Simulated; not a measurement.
# Polarity and tunnelling in Zn/BeO/Ru, part 4 of 6

Both polarities of the barrier in Zn/BeO/Ru, relaxed and compared. The lower electrode is Zn hcp(0001), the upper one Ru hcp(0001); the barrier is BeO wurtzite(0001) (whole bilayers). In the first transport cell, after relaxation, the nearest pair of electrode and barrier is Zn–O at 2.13 Å, along the normal, at the lower face and Ru–Be at 2.68 Å, along the normal, at the upper one. All share a net of side 2.66 Å, which strains the lower electrode by +0.0 %, the upper one by -2.2 % and the barrier by -1.8 %, against typed lattice constants near PBE's. The first steps treat the bulk electrodes alone.

PBE DFT, plane waves, PAW files (the session's first sound run).

So far, transmission at the Fermi level (a spin, zone mean): step 5 (transmission over a wide range of energy, polarity O face …) 1.2e-4.

## 6. Conductance on a fine mesh, polarity O face on the lower electrode, gap between the electrodes 11.97 Å

Level of this step: PBE DFT, plane waves, PAW files; ballistic transmission by layer matching between semi-infinite leads.

The conductance needs T(E) within ten thermal energies of the Fermi level, on steps under 1.5 kT, and a finer mesh (36×36), since the current can rest on few wavevectors.

input.yaml

```yaml
crystal:
  lattice:
    - [2.66, 0.0, 0.0]
    - [-1.33, 2.3036275741, 0.0]
    - [0.0, 0.0, 73.0015144121]
  atoms:
    - { symbol: Zn, position: [0.33333333, 0.66666667, 0.0958884217] }
    - { symbol: Zn, position: [0.0, 0.0, 0.1306314079] }
    - { symbol: Zn, position: [0.33333333, 0.66666667, 0.1653743941] }
    - { symbol: Zn, position: [0.0, 0.0, 0.2001173802] }
    - { symbol: Zn, position: [0.33333333, 0.66666667, 0.2348603664] }
    - { symbol: Zn, position: [0.0, 0.0, 0.2696033526] }
    - { symbol: Zn, position: [0.33333333, 0.66666667, 0.3043463387] }
    - { symbol: Zn, position: [0.0, 0.0, 0.3390893249] }
    - { symbol: Zn, position: [0.33333333, 0.66666667, 0.3738323111] }
    - { symbol: Zn, position: [0.0, 0.0, 0.4085752972] }
    - { symbol: Zn, position: [0.33333333, 0.66666667, 0.4427311241] }
    - { symbol: O, position: [0.33333333, 0.66666667, 0.4719484392] }
    - { symbol: Be, position: [0.66666667, 0.33333333, 0.4786377681] }
    - { symbol: O, position: [0.66666667, 0.33333333, 0.5022297756] }
    - { symbol: Be, position: [0.33333333, 0.66666667, 0.5090968651] }
    - { symbol: O, position: [0.33333333, 0.66666667, 0.5326329427] }
    - { symbol: Be, position: [0.66666667, 0.33333333, 0.5395063156] }
    - { symbol: O, position: [0.66666667, 0.33333333, 0.5631208849] }
    - { symbol: Be, position: [0.33333333, 0.66666667, 0.569987263] }
    - { symbol: Ru, position: [0.33333333, 0.66666667, 0.6066936674] }
    - { symbol: Ru, position: [0.0, 0.0, 0.6359703777] }
    - { symbol: Ru, position: [0.33333333, 0.66666667, 0.6657638444] }
    - { symbol: Ru, position: [0.0, 0.0, 0.6955573112] }
    - { symbol: Ru, position: [0.33333333, 0.66666667, 0.7253507779] }
    - { symbol: Ru, position: [0.0, 0.0, 0.7551442446] }
    - { symbol: Ru, position: [0.33333333, 0.66666667, 0.7849377114] }
    - { symbol: Ru, position: [0.0, 0.0, 0.8147311781] }
    - { symbol: Ru, position: [0.33333333, 0.66666667, 0.8445246448] }
    - { symbol: Ru, position: [0.0, 0.0, 0.8743181116] }
    - { symbol: Ru, position: [0.33333333, 0.66666667, 0.9041115783] }
kpoints:
  mp_grid: { grid: [12, 12, 1] }
scf:
  occupations: { method: fermi_dirac, width: 0.1 }
  max_iter: 150
hamiltonian:
  xc: pbe
output:
  transmission:
    kmesh: [36, 36]
    e_range: [-0.26, 0.27]
    de: 0.0375
    leads: [[4, 6], [24, 26]]
```

Started as:

```bash
$ dft run input.yaml --threads 4 --pin off --max-ram 12288MiB --backend cpu --events-out ev --progress --plain --runs-dir out
```

Numbers of over 12 decimals in the logs are rounded to 6 here.

The log of the run:

```text
[...]
Crystal: 30 atoms, lattice volume = 447.328 Å³
Basis set: ecut = 420 eV, 8913 PW (Γ)
Bands: 204, of which v1, the nominal top of the filled ones, is band 170 counted from 1 (169 counted from 0)
Symmetry: 6 space group operations
[...]
k-points: 19 of 144 (time reversal used)
[...]
SCF iter   1: F=—  HF=-103827.368279 eV  |F-HF|=—  |Δ(HF+E_count)|=         —  Δρ=3.23e-2  dr2=1.65e3  ethr=1.77e-3  ⟨swp⟩=9.2  Hψ=19054  notcnv=0  defer=42
[...]
SCF iter  11: F=-103824.502333 eV  HF=-103824.502333 eV  |F-HF|=7.20e-8  |Δ(HF+E_count)|=   4.02e-9  Δρ=1.89e-6  dr2=8.90e-8  ethr=2.94e-11  ⟨swp⟩=13.8  Hψ=15775  notcnv=0
SCF 1 converged in 11 iterations: F = -103824.502333 eV  dr2 = 8.90e-8
[...]
transmission: 789 of 7874 steps passed
transmission: 1577 of 7874 steps passed
[...]
transmission: 7874 of 7874 steps passed
SCF converged after 11 iterations
Free energy (F): -103824.502333 eV
[...]
Internal energy: -103824.093886 eV  (E = F + TS)
E sigma→0 (E₀):  -103824.298109 eV
Entropy (-TS):   -0.408447 eV (-13.615 meV/atom)
Fermi energy:    12.307252 eV
[...]
--- Band table (eV; the first three rows and the last of 19) ---
  k-point 0: bands = [... 166 lower, 10.3245, 10.6243, 10.9038, 11.2095, 11.2095, 11.4087, 11.4580, 11.4580, ... 30 higher]
  k-point 1: bands = [... 166 lower, 10.5167, 10.5529, 10.9166, 10.9808, 11.0728, 11.0808, 11.2607, 11.3517, ... 30 higher]
  k-point 2: bands = [... 166 lower, 10.6046, 10.6928, 10.7823, 10.8050, 10.9410, 11.0474, 11.1242, 11.2462, ... 30 higher]
  k-point 18: bands = [... 166 lower, 12.9023, 12.9303, 13.0225, 13.0295, 13.0774, 13.2308, 13.2347, 13.2441, ... 30 higher]
--- Transmission ---
  basis      : 55 plane waves across, 62 finite elements along
  points     : 127, standing for a mesh of 36 x 36
  filling    : by the input's occupations and mesh, since the crystals that have channels conduct as metals do. If one of these is a semiconductor, that mesh has misplaced its level
[...]
filled         : 161.0 meV over the level at which it is neutral
    channels       : 5.933642e-1 a spin
    conductance    : 7.4783e14 S/m² at 300 K; may be off by some 0.0 % by where its bands' edges are placed, 5.4 % from the k-mesh, 6.4 % from the distance to neutral
    slowest decay  : 0.0149 /Å at (0.3333, 0.1111)
[...]
filled         : 14.0 meV over the level at which it is neutral
    channels       : 1.316358e0 a spin
[...]
slowest decay  : 0.0006 /Å at (0.4167, 0.1111)
  junction   : crystal 0 to crystal 1, 19.11 to 52.56 Å
    transmission   : 2.091062e-4 a spin
    conductance    : 2.5677e11 S/m² at 300 K (1.6787e11 on every other point, 2.5783e11 on every other energy)
    error estimate : 0.4 % from the energy spacing and 0.4 % from band edges of the leads and from resonances (wavevectors taken as independent; lower de), 57.6 % from the k-mesh, 35.0 % from the steps of its leads' Hamiltonians or their offsets (lay more layers), 65.0 % from the distance to neutral
    resistance     : 3.8936e0 Ω µm² beyond half of each lead's own
```

The job ended after 3.8 min (4 threads of Arm Neoverse V1, shared host; peak memory 2.7 GiB; 14 min of CPU time).

This step gave:

```yaml
transmission_at_the_fermi_level_a_spin_zone_mean: 2.09e-4
channels_of_the_lower_lead: 0.5934
channels_of_the_upper_lead: 1.316
ballistic_conductance_of_the_lower_lead: 7.48e14 S/m²
ballistic_conductance_of_the_upper_lead: 1.68e15 S/m²
junction_conductance: 2.57e11 S/m²
error_estimates_by_source_in_the_log_s_order: 0.4, 0.4, 57.6, 35, 65 %
resistance_area_product_beyond_the_leads: 3.894 Ω um²
```

One spin. The transmission, zone mean by energy, zero at the Fermi level:

| energy (eV) | transmission, zone mean |
| --- | --- |
| -0.260 | 3.6e-4 |
| -0.223 | 3.4e-4 |
| -0.185 | 3.4e-4 |
| -0.147 | 4.2e-4 |
| -0.110 | 3.2e-4 |
| -0.072 | 2.3e-4 |
| -0.035 | 2.2e-4 |
| 0.003 | 2.1e-4 |
| 0.040 | 1.9e-4 |
| 0.077 | 1.4e-4 |
| 0.115 | 1.3e-4 |
| 0.152 | 1.3e-4 |
| 0.190 | 1.2e-4 |
| 0.228 | 1.1e-4 |
| 0.265 | 1.0e-4 |

One spin. Table of open channels, zone mean by energy, zero at the Fermi level:

```csv
energy (eV),lower lead,upper lead
-0.260,0.677,1.42
-0.223,0.654,1.38
-0.185,0.644,1.46
-0.147,0.621,1.47
-0.110,0.612,1.42
-0.072,0.603,1.35
-0.035,0.603,1.33
0.003,0.593,1.32
0.040,0.570,1.29
0.077,0.592,1.33
0.115,0.610,1.35
0.152,0.620,1.33
0.190,0.667,1.31
0.228,0.677,1.32
0.265,0.709,1.33
```

Transmission over k1 and k2. At 0.0025 eV from the Fermi level; zeros and values more than six decades under the largest are shown at that floor.

log10 of the mean of each cell; the least values stand at a floor. Values, 12 rows by 16 columns:
```
-7.8 -7.8 -4.7 -5.2 -7.8 -4.9 -4.9 -7.8 -7.8 -7.8 -7.8 -4.8 -3.9 -4.1 -7.8 -7.8
-4.4 -7.8 -7.8 -5.7 -7.3 -7.6 -7.2 -5.7 -7.8 -5.9 -4.5 -4.9 -5.2 -5.6 -5.3 -5.0
-5.6 -7.8 -5.8 -5.0 -5.3 -5.3 -5.2 -5.2 -5.0 -6.5 -6.2 -5.3 -3.9 -4.2 -4.9 -3.7
-4.8 -7.8 -7.3 -5.6 -4.5 -3.8 -3.6 -3.6 -4.0 -4.9 -6.3 -7.8 -5.7 -4.6 -7.8 -4.8
-4.6 -7.8 -7.3 -5.8 -4.1 -3.4 -3.1 -3.1 -3.2 -3.5 -4.3 -5.8 -7.8 -4.6 -5.7 -7.8
-7.8 -7.8 -5.8 -5.0 -4.4 -3.4 -3.1 -2.1 -2.1 -3.1 -3.4 -4.4 -5.0 -5.8 -7.8 -7.8
-7.8 -7.8 -7.8 -5.4 -5.2 -4.0 -3.3 -2.5 -2.2 -2.6 -3.2 -3.7 -5.1 -5.4 -7.8 -7.8
-4.8 -7.8 -4.5 -5.0 -6.9 -5.7 -4.2 -3.5 -3.2 -3.2 -3.3 -3.7 -5.1 -6.2 -7.8 -4.6
-4.5 -4.2 -4.9 -4.1 -7.8 -7.8 -6.1 -5.0 -4.2 -3.9 -4.0 -4.4 -5.3 -6.1 -7.8 -7.8
-4.3 -4.1 -5.6 -4.5 -4.0 -4.5 -4.9 -5.4 -5.0 -5.7 -6.0 -5.7 -5.0 -5.3 -7.8 -4.6
-5.8 -6.1 -5.3 -5.0 -5.3 -6.1 -5.5 -7.8 -7.8 -7.8 -7.8 -7.8 -7.8 -7.8 -7.8 -5.6
-7.8 -7.8 -4.7 -4.0 -4.1 -4.7 -6.1 -7.8 -7.8 -5.9 -4.4 -5.3 -5.9 -4.4 -5.7 -7.8
```
Columns: k1 (b1) from -0.5 to 0.472; rows upwards: k2 (b2) from -0.5 to 0.472.

G = 2.6e11 S/m² (1/G = 3.89 Ω µm²). The largest error estimate is 65 %, from the leads' distance from neutrality. In the worse lead the potential repeats within 81 meV, which the program flags as too much for a lead, so G carries that doubt. By hand, Landauer's formula with T at one energy: G = (e²/h) ΣT / A = 3.874e-5 S × 4.2e-4 / 6.128 Å² = 2.6e11 S/m², with T summed over both spins. The printed value averages T over the Fermi window and is 0.97 times this.

## 7. Relaxing the interfaces, box 41 Å, polarity Be face on the lower electrode

This step: PBE DFT, plane waves, PAW files.

System of this step: Zn/BeO/Ru. The cell holds 16 atoms: 4 Zn, 4 Be, 4 O and 4 Ru. Cell: a = 2.660 Å, b = 2.660 Å, c = 40.980 Å, α = 90.0°, β = 90.0°, γ = 120.0°. Vacuum lies along c.

The new interface needs a relaxation of its own, since bond lengths at the faces set the dipole and the overlap. A short slab in vacuum serves: only the barrier and the layers next to it are taken over, and later cells can add or drop layers in the barrier's middle. The dipole correction removes the field that unlike faces would set up across the vacuum.

input.yaml

```yaml
crystal:
  lattice:
    - [2.66, 0.0, 0.0]
    - [-1.33, 2.3036275741, 0.0]
    - [0.0, 0.0, 40.9796938176]
  atoms:
    - { symbol: Zn, position: [0.0, 0.0, 0.1952186377] }
    - { symbol: Zn, position: [0.33333333, 0.66666667, 0.2556144037] }
    - { symbol: Zn, position: [0.0, 0.0, 0.3160101698] }
    - { symbol: Zn, position: [0.33333333, 0.66666667, 0.3764059358] }
    - { symbol: Be, position: [0.66666667, 0.33333333, 0.4158620707] }
    - { symbol: O, position: [0.0, 0.0, 0.4292391757] }
    - { symbol: Be, position: [0.0, 0.0, 0.4702405464] }
    - { symbol: O, position: [0.66666667, 0.33333333, 0.4836176514] }
    - { symbol: Be, position: [0.66666667, 0.33333333, 0.5246190221] }
    - { symbol: O, position: [0.0, 0.0, 0.5379961271] }
    - { symbol: Be, position: [0.0, 0.0, 0.5789974978] }
    - { symbol: O, position: [0.66666667, 0.33333333, 0.5923746028] }
    - { symbol: Ru, position: [0.66666667, 0.33333333, 0.6453276582] }
    - { symbol: Ru, position: [0.33333333, 0.66666667, 0.6984788929] }
    - { symbol: Ru, position: [0.66666667, 0.33333333, 0.7516301276] }
    - { symbol: Ru, position: [0.33333333, 0.66666667, 0.8047813623] }
kpoints:
  mp_grid: { grid: [12, 12, 1] }
scf:
  occupations: { method: fermi_dirac, width: 0.1 }
  max_iter: 150
hamiltonian:
  xc: pbe
efield:
  axis: 3
  dipole_correction: true
relax:
  f_tol: 0.04
  max_steps: 90
output:
  forces: true
```

The log of the run:

```text
[...]
Crystal: 16 atoms, lattice volume = 251.109 Å³
Basis set: ecut = 420 eV, 4991 PW (Γ), exchange–correlation on 36×36×576 points (8 copies of the dense FFT grid, shifted against one another)
Bands: 88, of which v1, the nominal top of the filled ones, is band 72 counted from 1 (71 counted from 0)
Symmetry: 6 space group operations
[...]
k-points: 19 of 144 (time reversal used)
[...]
SCF iter   1: F=—  HF=-39439.508325 eV  |F-HF|=—  |Δ(HF+E_count)|=         —  Δρ=9.61e-3  dr2=2.31e0  ethr=1.77e-3  p=-0.030 e·Å  D=-2.15e-2 V/Å  ΔV_dip=0.88 eV  dr2_dipole=4.34e-1  V_vac-E_F(+/−)=4.82/3.93 eV  ⟨swp⟩=11.7  Hψ=9699  notcnv=0  defer=23
[...]
SCF iter   6: F=-39439.458563 eV  HF=-39439.458566 eV  |F-HF|=3.71e-6  |Δ(HF+E_count)|=   1.11e-5  Δρ=4.44e-5  dr2=7.84e-6  ethr=2.78e-8  p=-0.033 e·Å  D=-2.38e-2 V/Å  ΔV_dip=0.97 eV  dr2_dipole=6.57e-8  V_vac-E_F(+/−)=5.02/4.05 eV  ⟨swp⟩=4.6  Hψ=8097  notcnv=0
SCF 1 converged in 6 iterations: F = -39439.458563 eV  dr2 = 7.84e-6
[...]
relax step   1: F+E_penalty+E_count = -39439.45856273 eV  Δ(F+E_penalty+E_count) = +0.000e0 eV  max|allowed force component| = 3.495e0 eV/Å  Δτ_max = 0.0000 Å  (6 SCF iters, dr2 threshold 4.00e-5 eV, accepted)
[...]
SCF iter   7: F=-39440.130968 eV  HF=-39440.130983 eV  |F-HF|=1.50e-5  |Δ(HF+E_count)|=   1.85e-5  Δρ=4.79e-5  dr2=1.95e-5  ethr=6.94e-8  p=-0.033 e·Å  D=-2.34e-2 V/Å  ΔV_dip=0.96 eV  dr2_dipole=8.16e-7  V_vac-E_F(+/−)=4.97/4.01 eV  ⟨swp⟩=4.1  Hψ=7234  notcnv=0
SCF 2 converged in 7 iterations: F = -39440.130968 eV  dr2 = 1.95e-5
relax step   2: F+E_penalty+E_count = -39440.13096783 eV  Δ(F+E_penalty+E_count) = -6.724e-1 eV  max|allowed force component| = 1.804e0 eV/Å  Δτ_max = 0.1953 Å  (7 SCF iters, dr2 threshold 1.00e-4 eV, accepted)
[...]
SCF iter   7: F=-39440.453316 eV  HF=-39440.453321 eV  |F-HF|=5.05e-6  |Δ(HF+E_count)|=   2.26e-5  Δρ=3.65e-5  dr2=7.78e-6  ethr=6.94e-8  p=-0.033 e·Å  D=-2.38e-2 V/Å  ΔV_dip=0.97 eV  dr2_dipole=2.03e-6  V_vac-E_F(+/−)=4.97/4.00 eV  ⟨swp⟩=3.8  Hψ=6797  notcnv=0
SCF 3 converged in 7 iterations: F = -39440.453316 eV  dr2 = 7.78e-6
relax step   3: F+E_penalty+E_count = -39440.45331613 eV  Δ(F+E_penalty+E_count) = -3.223e-1 eV  max|allowed force component| = 9.029e-1 eV/Å  Δτ_max = 0.1948 Å  (7 SCF iters, dr2 threshold 1.00e-4 eV, accepted)
[...]
relax step   4: F+E_penalty+E_count = -39440.54923917 eV  Δ(F+E_penalty+E_count) = -9.592e-2 eV  max|allowed force component| = 2.640e-1 eV/Å  Δτ_max = 0.2000 Å  (7 SCF iters, dr2 threshold 1.00e-4 eV, accepted)
[...]
relax step   5: F+E_penalty+E_count = -39440.56101202 eV  Δ(F+E_penalty+E_count) = -1.177e-2 eV  max|allowed force component| = 4.690e-1 eV/Å  Δτ_max = 0.1832 Å  (9 SCF iters, dr2 threshold 5.96e-6 eV, accepted)
[...]
relax step   6: F+E_penalty+E_count = -39440.58227189 eV  Δ(F+E_penalty+E_count) = -2.126e-2 eV  max|allowed force component| = 5.046e-2 eV/Å  Δτ_max = 0.0523 Å  (6 SCF iters, dr2 threshold 1.88e-5 eV, accepted)
[...]
relax step   7: F+E_penalty+E_count = -39440.58267000 eV  Δ(F+E_penalty+E_count) = -3.981e-4 eV  max|allowed force component| = 6.221e-2 eV/Å  Δτ_max = 0.0128 Å  (9 SCF iters, accepted)
SCF iter   1: F=—  HF=-39440.582933 eV  |F-HF|=—  |Δ(HF+E_count)|=         —  Δρ=4.01e-4  dr2=1.04e-3  ethr=7.43e-6  p=-0.035 e·Å  D=-2.49e-2 V/Å  ΔV_dip=1.02 eV  dr2_dipole=1.62e-4  V_vac-E_F(+/−)=4.97/3.95 eV  ⟨swp⟩=2.0  Hψ=3385  notcnv=0  defer=49
[...]
SCF iter   7: F=-39440.582888 eV  HF=-39440.582888 eV  |F-HF|=4.14e-8  |Δ(HF+E_count)|=   2.37e-8  Δρ=1.20e-6  dr2=2.98e-8  ethr=6.94e-11  p=-0.035 e·Å  D=-2.49e-2 V/Å  ΔV_dip=1.02 eV  dr2_dipole=1.45e-8  V_vac-E_F(+/−)=4.97/3.95 eV  ⟨swp⟩=5.1  Hψ=6181  notcnv=0
[...]
SCF 8 converged in 7 iterations: F = -39440.582888 eV  dr2 = 2.98e-8
relax step   8: F+E_penalty+E_count = -39440.58288769 eV  Δ(F+E_penalty+E_count) = -2.177e-4 eV  max|allowed force component| = 4.980e-3 eV/Å  Δτ_max = 0.0035 Å  (7 SCF iters, accepted)
SCF converged after 7 iterations
Free energy (F): -39440.582888 eV
[...]
Internal energy: -39440.389553 eV  (E = F + TS)
E sigma→0 (E₀):  -39440.486221 eV
Entropy (-TS):   -0.193334 eV (-12.083 meV/atom)
Fermi energy:    8.488522 eV
Dipole field:    D = -0.024739 V/Å  (p = -0.034330 e·Å, saw-weighted, corrected)
Work function:   Φ+ = 4.9710 eV   Φ− = 3.9572 eV
[...]
--- Forces (eV/Å), atoms counted from 1 ---
  atom   1  Zn     0.00000000    -0.00000000    -0.00145973
  atom   2  Zn     0.00000000     0.00000000    -0.00019546
  atom   3  Zn    -0.00000000    -0.00000000     0.00213216
  atom   4  Zn     0.00000000    -0.00000000    -0.00210133
  atom   5  Be     0.00000000     0.00000000    -0.00188281
  atom   6  O      0.00000000     0.00000000     0.00191702
  atom   7  Be     0.00000000    -0.00000000     0.00216061
  atom   8  O      0.00000000    -0.00000000    -0.00056274
  atom   9  Be     0.00000000     0.00000000    -0.00136116
  atom  10  O      0.00000000     0.00000000     0.00059508
  atom  11  Be     0.00000000    -0.00000000     0.00116139
  atom  12  O      0.00000000    -0.00000000     0.00090319
  atom  13  Ru     0.00000000     0.00000000    -0.00056618
  atom  14  Ru    -0.00000000    -0.00000000    -0.00497989
  atom  15  Ru     0.00000000     0.00000000     0.00406206
  atom  16  Ru    -0.00000000     0.00000000     0.00018257
  max |Σ_I F_I| component: 4.77e-6 eV/Å
--- Relaxed structure (8 steps of the walk, 8 accepted, 0 SCFs on fresh bases) ---
  F+E_penalty+E_count = -39440.58288769 eV   max|allowed force component| = 4.980e-3 eV/Å
  atoms:
    - { symbol: Zn, position: [-5.72775889143052e-17, 1.850371711155184e-17, 0.183034] }
    - { symbol: Zn, position: [0.333333, 0.666667, 0.244182] }
    - { symbol: Zn, position: [-5.794248154267119e-17, 1.8503717111551854e-17, 0.303534] }
    - { symbol: Zn, position: [0.333333, 0.666667, 0.362351] }
    - { symbol: Be, position: [0.666667, 0.333333, 0.421839] }
    - { symbol: O, position: [-1.8397349297523157e-17, 1.8503717111551764e-17, 0.434103] }
    - { symbol: Be, position: [-1.5643657956559474e-17, 1.8503717111551795e-17, 0.476312] }
    - { symbol: O, position: [0.666667, 0.333333, 0.488415] }
    - { symbol: Be, position: [0.666667, 0.333333, 0.530522] }
    - { symbol: O, position: [-1.889795281211857e-17, 1.850371711155179e-17, 0.542641] }
    - { symbol: Be, position: [-1.581658325411561e-17, 1.8503717111551826e-17, 0.584993] }
    - { symbol: O, position: [0.666667, 0.333333, 0.596328] }
    - { symbol: Ru, position: [0.666667, 0.333333, 0.649372] }
    - { symbol: Ru, position: [0.333333, 0.666667, 0.700177] }
    - { symbol: Ru, position: [0.666667, 0.333333, 0.753560] }
    - { symbol: Ru, position: [0.333333, 0.666667, 0.805049] }
```

Wall time 84 s (4 threads); peak memory 1 GiB.

The steps of the relaxation:

```csv
step,energy less that of the first step (eV),largest force component (eV/Å)
1,0.0000,3.4947
2,-0.6724,1.8045
3,-0.9948,0.9029
4,-1.0907,0.2640
5,-1.1024,0.4690
6,-1.1237,0.0505
7,-1.1241,0.0622
8,-1.1243,0.0050
```

Forces are held to the 6 operations that the run works with; a distortion that breaks them can't arise in this run.

The atoms that moved most (Å):

```csv
atom,dx,dy,dz,length
Zn4,0.000,0.000,-0.576,0.576
Zn3,0.000,0.000,-0.511,0.511
Zn1,0.000,0.000,-0.499,0.499
Zn2,0.000,0.000,-0.468,0.468
Be7,0.000,0.000,0.249,0.249
Be11,0.000,0.000,0.246,0.246
Be5,0.000,0.000,0.245,0.245
Be9,0.000,0.000,0.242,0.242
```

Numbers from this step:

| Property | Result |
| --- | --- |
| free energy | -39440.5829 eV |
| Fermi energy | 8.489 eV |

The largest force component on a free atom ends at 0.0050 eV/Å. At one or more of this run's solves the program warned of density in the dipole ramp over its bound, where dipole, forces and levels can be off.

(Continued in part 5 of 6.)

[Logs are printed without paths, hosts, clocks, repeated set-up lines and the standing remarks that a program may print on its own settings, such as how far it seeks lower states.]

[Hosts, paths, dates, database ids (printed as entryN), source tags and the programs' standing remarks are cut or masked in the printed files.]
